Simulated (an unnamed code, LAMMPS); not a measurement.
## Amorphous Si (128 atoms): a reference run and its variants

Density of this cell: 2.32 g/cm³. The cell holds 128 atoms: 128 Si. Cell: a = 13.705 Å, b = 13.705 Å, c = 13.705 Å, α = 90.0°, β = 90.0°, γ = 90.0°. 128 atoms (128 Si) placed at random at 2.32 g/cm³, melted at 2500 K for 10 ps at fixed volume with the EDIP (Justo, Bazant, Kaxiras, Bulatov and Yip, Phys. Rev. B 58, 2539 (1998)). Quenched from 2500 K to 500 K at 50 K/ps and fixed volume, held 5 ps.

Geometry: as in the input.

Reference run: Kohn-Sham DFT, PBE, PAW (set soft_2), plane waves (unnamed code), cutoff 420 eV, Γ point, gaussian smearing of 0.025 eV.

```
r.m.s. force component                           : 0.5391 eV/Å
pressure                                         : -0.3222 GPa
spacing of highest filled and lowest empty level : 0.0634 eV
SCF cycles                                       : 9
time                                             : 48 s on 4 threads of Arm Neoverse V1, shared host
```

Q: Estimate how much each variant changes the results, and its time and memory.
- support functions medium
- own harder PAW set (460 eV)
- cutoff 500 eV
- cutoff 600 eV
- functional BLYP
- k-mesh 2×2×2
- spin polarised
- scf.occupations.method = "cold" and scf.occupations.width = 0.15

Each row is set against the plane-wave reference (Kohn-Sham DFT, PBE, PAW (set soft_2), plane waves; r.m.s. force component 0.539 eV/Å). Energies are set beside the reference only for runs with its functional, potentials and electron count. The program adds a Pulay correction for the finite basis to its stress, so pressure follows the cutoff otherwise than in a code without one. Times are for 4 threads of Arm Neoverse V1, shared host. The reference's time includes grids, which some other runs skip.

```
                                                             run  Δ force, r.m.s. (meV/Å)  share of r.m.s. force (%)  Δ energy (meV/atom)  Δ pressure (GPa)  cycles    time  host memory (GiB)
                                                       reference                        -                          -                    -                 -       9    48 s                2.8
                                        support functions medium                    0.418                     0.0776               -0.344            0.0154      11    91 s                2.4
                                     own harder PAW set (460 eV)                     1.07                      0.198                    -            0.0122      18    66 s                3.1
                                                   cutoff 500 eV                    0.066                     0.0122               -0.153           -5.0e-4       9    56 s                3.4
                                                   cutoff 600 eV                    0.067                     0.0124               -0.210           -0.0012       9    74 s                4.6
                                                 functional BLYP                     93.2                       17.3                    -              3.89       9    44 s                2.8
                                                    k-mesh 2×2×2                     97.6                       18.1                -2.73            0.0591      10  11 min                7.3
                                                spin polarised §                    0.007                     0.0012                    0                 0      21    80 s                4.6
scf.occupations.method = "cold" and scf.occupations.width = 0.15                     29.1                       5.40               0.0246           -0.0235      10    45 s                2.8
```

§ No starting moments were typed, so this run doesn't test for magnetism.

Among the changes of functional, dispersion, potentials or spin set against this reference that can be judged, functional BLYP moves the forces most, by 93 meV/Å r.m.s. (17 %). Left aside here: spin polarised (0.007 meV/Å). Among numerical settings the force difference runs from 0.066 meV/Å (cutoff 500 eV) to 98 meV/Å (k-mesh 2×2×2). The tighter setting k-mesh 2×2×2 moves forces by 18 %, so the reference isn't converged in that respect. At 128 atoms the run with support functions medium takes roughly 1.9 times the time of plane waves (whose run also made extra analyses, so the like-for-like ratio is larger), in 11 SCF cycles against 9. Differences between support functions and plane waves include what basis error the plane-wave run still has. 

[Logs are printed without paths, hosts, clocks, repeated set-up lines and the standing remarks that a program may print on its own settings, such as how far it seeks lower states.]

[Hosts, paths, dates, database ids (printed as entryN), source tags and the programs' standing remarks are cut or masked in the printed files.]
